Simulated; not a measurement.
# Calculated records

```
Simulated STM of Au(110)-(2x1)-La, longbridge site
1.0
     4.08000    0.00000    0.00000
     0.00000    5.76999    0.00000
     0.00000    0.00000   25.61145
Au La
10 1
Direct
  0.00000 0.00000 0.33188
  0.00000 0.50000 0.33188
  0.50000 0.25000 0.38821
  0.50000 0.75000 0.38821
  0.00000 0.00000 0.44644
  0.00000 0.50000 0.45225
  0.50000 0.26033 0.51068
  0.50000 0.73967 0.51068
  0.00000 0.00000 0.55760
  0.00000 0.50000 0.62066
  0.50000 0.00000 0.63550
# method: plane-wave DFT, PBE, built-in PAW; Tersoff-Hamann images (and 1 further level or step)
# program: unnamed code
# settings of one run: cutoff 420 eV, 14×10×1 k-mesh, Fermi-Dirac occupations, smearing width 0.05 eV, surface Au(110)-(2x1)-La, longbridge site, biases (-0.2, -0.7, -1.5, 0.2, 0.7, 1.5) V, heights (3.5) Å, PAW set soft 2
# cost: 4 runs, 18 min in all on 4 threads of Arm Neoverse V1, shared host (the runs of this entry)
# notes: The program’s warnings: xc potential rough in thin density. The in-plane cell was held at the value typed in, not relaxed. Spin-orbit coupling is left out, which matters for the bands of elements this heavy.
# work function: 2.67 eV
# filled states, sample bias -0.2 V, setpoint the mean density at 3.5 Å: corrugation 0.64 Å, highest over Au
# filled states, sample bias -0.7 V, setpoint the mean density at 3.5 Å: corrugation 0.39 Å, highest over Au
# filled states, sample bias -1.5 V, setpoint the mean density at 3.5 Å: corrugation 0.27 Å, highest over Au
# empty states, sample bias +0.2 V, setpoint the mean density at 3.5 Å: corrugation 0.81 Å, highest over Au
# empty states, sample bias +0.7 V, setpoint the mean density at 3.5 Å: corrugation 0.92 Å, highest over Au
# empty states, sample bias +1.5 V, setpoint the mean density at 3.5 Å: corrugation 1.7 Å, highest over La
```

[Logs are printed without paths, hosts, clocks, repeated set-up lines and the standing remarks that a program may print on its own settings, such as how far it seeks lower states.]

[Hosts, paths, dates, database ids (printed as entryN), source tags and the programs' standing remarks are cut or masked in the printed files.]
